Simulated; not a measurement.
# Simulated STM of H-type CrOS, 2 layers, 3R stacking, part 2 of 2

Aim: Tersoff-Hamann images and vacuum spectra of H-type CrOS, 2 layers, 3R stacking.

Plane-wave DFT, r2SCAN-D4, built-in PAW (the session's first sound run).

So far. Step 2 (Relaxation): The lattice constant a goes from 2.842 to 2.815 Å. Step 3 (Band densities for the images): Over the biases and setpoints the corrugation runs from 0.020 to 0.47 Å.

## Step 5: The same run with other settings: scf.lower_state_search = "standard"

Another changed input: it repeats the earlier run that gave the images with scf.lower_state_search to standard; its output block differs too.

input.yaml reads:

```yaml
crystal:
  lattice:
    - [2.8149942965, 0.0, 0.0]
    - [-1.4074971482, 2.4378565723, 0.0]
    - [0.0, 0.0, 25.0119665877]
  atoms:
    - { symbol: S, position: [0.3333333333, 0.6666666667, 0.3398373323] }
    - { symbol: Cr, position: [0.0, 0.0, 0.4014565917] }
    - { symbol: O, position: [0.3333333333, 0.6666666667, 0.4438818302] }
    - { symbol: S, position: [0.6666666667, 0.3333333333, 0.5564102201] }
    - { symbol: Cr, position: [0.3333333333, 0.6666666667, 0.6183889473] }
    - { symbol: O, position: [0.6666666667, 0.3333333333, 0.6601626677] }
kpoints:
  mp_grid: { grid: [24, 24, 1] }
hamiltonian:
  xc: r2scan
  dispersion: d4
scf:
  occupations: { method: fermi_dirac, width: 0.05 }
  convergence: { dr2_threshold: 1.0e-09 }
  n_extra_bands: 13
  lower_state_search: standard
efield:
  axis: 3
  dipole_correction: true
  ramp_position: 0.97
  ramp_width: 0.06
output:
  band_densities: [{ e_range: [-2.0, 0] }, { e_range: [0, 2.0] }]
  write_potential: true
  write_density: true
  volumetric_format: npy
```

Command:

```
dft run input.yaml --threads 2 --pin off --max-ram 3072MiB --backend cpu --events-out ev --progress --plain --runs-dir out
```

Wall time 28 s (2 threads of AMD EPYC 9R45, shared host); peak memory 1.2 GiB.

Tip height over the top atom over a1 and a2. Constant current at the density 4.095e-05 e/Å^3, sample bias -2 V.

Ten even steps from '0' (2.25 Å) to '9' (2.66 Å):
```
444444455555555554444444
444444444444444444444444
444443333333333334444444
444433322222223334444454
544332211111122334455555
544332110001123344555655
554321100001123455666666
654321000001234566677766
654321000012345667777776
654321000123456778888877
654321111234567788888877
654321112345678889998887
654322223456788999999887
654332334567889999999887
654333345677899999999877
654333456678899999998876
544444456788999999998876
544444566788999999988766
544445567788999999887765
444445567788899988877655
444445667788888888776654
444455566777888777665554
444445566677777766655444
444445556666666665554444
```
Columns: a1 from 0 to 0.958; rows upwards: a2 from 0 to 0.958.

Tip height over the top atom over a1 and a2. Constant current at the density 9.863e-05 e/Å^3, sample bias +2 V.

Ten even steps from '_' (2.43 Å) to '@' (2.58 Å):
```
::::::::::--------============--------::::::::::
::::::::::::::------------------::::::::::::::::
::::::::::::::::::::::::::::::::::::::::::::::::
--::::::::::..................::::::::::--------
----::::::......________......::::::------------
----::::....______________....::::----==========
==----::....____________....::----======++++====
==----::..______________..::----==++++++++++++++
====--::..____________..::--====++************++
++==--::..__________..::--==++++**##########**++
++==--::..________..::--==++****####%%%%####****
++==--::....__....::--==++**####%%%%%%%%%%####**
++==--::........::--==++**##%%%%@@@@@@@@%%%%##**
++==--::......::--==++**##%%%%@@@@@@@@@@%%%%##**
==----::::::::----==++**##%%@@@@@@@@@@@@%%##**++
==--::::::::::--==++**##%%@@@@@@@@@@@@@@%%##**++
==--::::::::--==++**####%%@@@@@@@@@@@@%%####**++
----::::::----==++**##%%%%@@@@@@@@@@%%%%##**++==
--::::::::--====++**##%%%%@@@@@@@@%%%%##**++====
--::::::----==++++**####%%%%%%%%%%####**++++==--
::::::::----==++++**######%%%%######**++++==----
::::::::----====++******######******++====----::
::::::::----====++++++********++++++====----::::
::::::::------======++++++++++======------::::::
```
Columns: a1 from 0 to 0.958; rows upwards: a2 from 0 to 0.958.

| quantity | this run | earlier run | difference |
| --- | --- | --- | --- |
| work function, upper face (eV) | 7.252 | 7.252 | 8.5e-8 |
| work function, lower face (eV) | 4.433 | 4.433 | -9.3e-8 |
| dipole along the normal (e·Å) | -0.1069 | -0.1069 | -6.8e-9 |
| decay constant at -2 V (Å⁻¹) | 1.517 | 1.517 | -2.7e-8 |
| corrugation at -2 V, setpoint from 2.5 Å (Å) | 0.4045 | 0.4045 | -6.2e-9 |
| decay constant at +2 V (Å⁻¹) | 1.321 | 1.321 | -7.8e-6 |
| corrugation at +2 V, setpoint from 2.5 Å (Å) | 0.1406 | 0.1406 | 5.0e-6 |

Nothing in the table moves by 0.01 in its unit (for the dipole 0.5 % and 5e-5 e·Å).

## Step 6: Summary of results

```json
{
  "work function": "7.25 eV",
  "filled states, sample bias -1.2 V, setpoint the mean density at 2.5 Å": "corrugation 0.40 Å, highest over O",
  "filled states, sample bias -1.2 V, setpoint the mean density at 4 Å": "corrugation 0.088 Å, highest over O",
  "filled states, sample bias -2 V, setpoint the mean density at 2.5 Å": "corrugation 0.40 Å, highest over O",
  "filled states, sample bias -2 V, setpoint the mean density at 4 Å": "corrugation 0.088 Å, highest over O",
  "filled states, sample bias -2.8 V, setpoint the mean density at 2.5 Å": "corrugation 0.47 Å, highest over O",
  "filled states, sample bias -2.8 V, setpoint the mean density at 4 Å": "corrugation 0.12 Å, highest over O",
  "empty states, sample bias +1.2 V, setpoint the mean density at 2.5 Å": "corrugation 0.28 Å, highest over O",
  "empty states, sample bias +1.2 V, setpoint the mean density at 4 Å": "corrugation 0.058 Å, highest over O",
  "empty states, sample bias +2 V, setpoint the mean density at 2.5 Å": "corrugation 0.14 Å, highest over O",
  "empty states, sample bias +2 V, setpoint the mean density at 4 Å": "corrugation 0.020 Å, highest over O",
  "empty states, sample bias +2.8 V, setpoint the mean density at 2.5 Å": "corrugation 0.14 Å, highest over O",
  "empty states, sample bias +2.8 V, setpoint the mean density at 4 Å": "corrugation 0.027 Å, highest over O"
}
```

What this shows: The bright spots lie over O in the filled states and over O in the empty states, with corrugations from 0.020 to 0.47 Å. Between 3 and 5 Å the density falls as exp(−2κz) with κ from 1.32 to 1.59 Å⁻¹, so the current drops by a factor of 14 to 24 per ångström. The Tersoff-Hamann model takes an s-wave tip and leaves out forces between tip and sample. Images nearer than 3 Å are at the edge of what it can describe. The main runs have no spin polarisation; a magnetic state could lie lower and would change these results.

[Logs are printed without paths, hosts, clocks, repeated set-up lines and the standing remarks that a program may print on its own settings, such as how far it seeks lower states.]

[Hosts, paths, dates, database ids (printed as entryN), source tags and the programs' standing remarks are cut or masked in the printed files.]
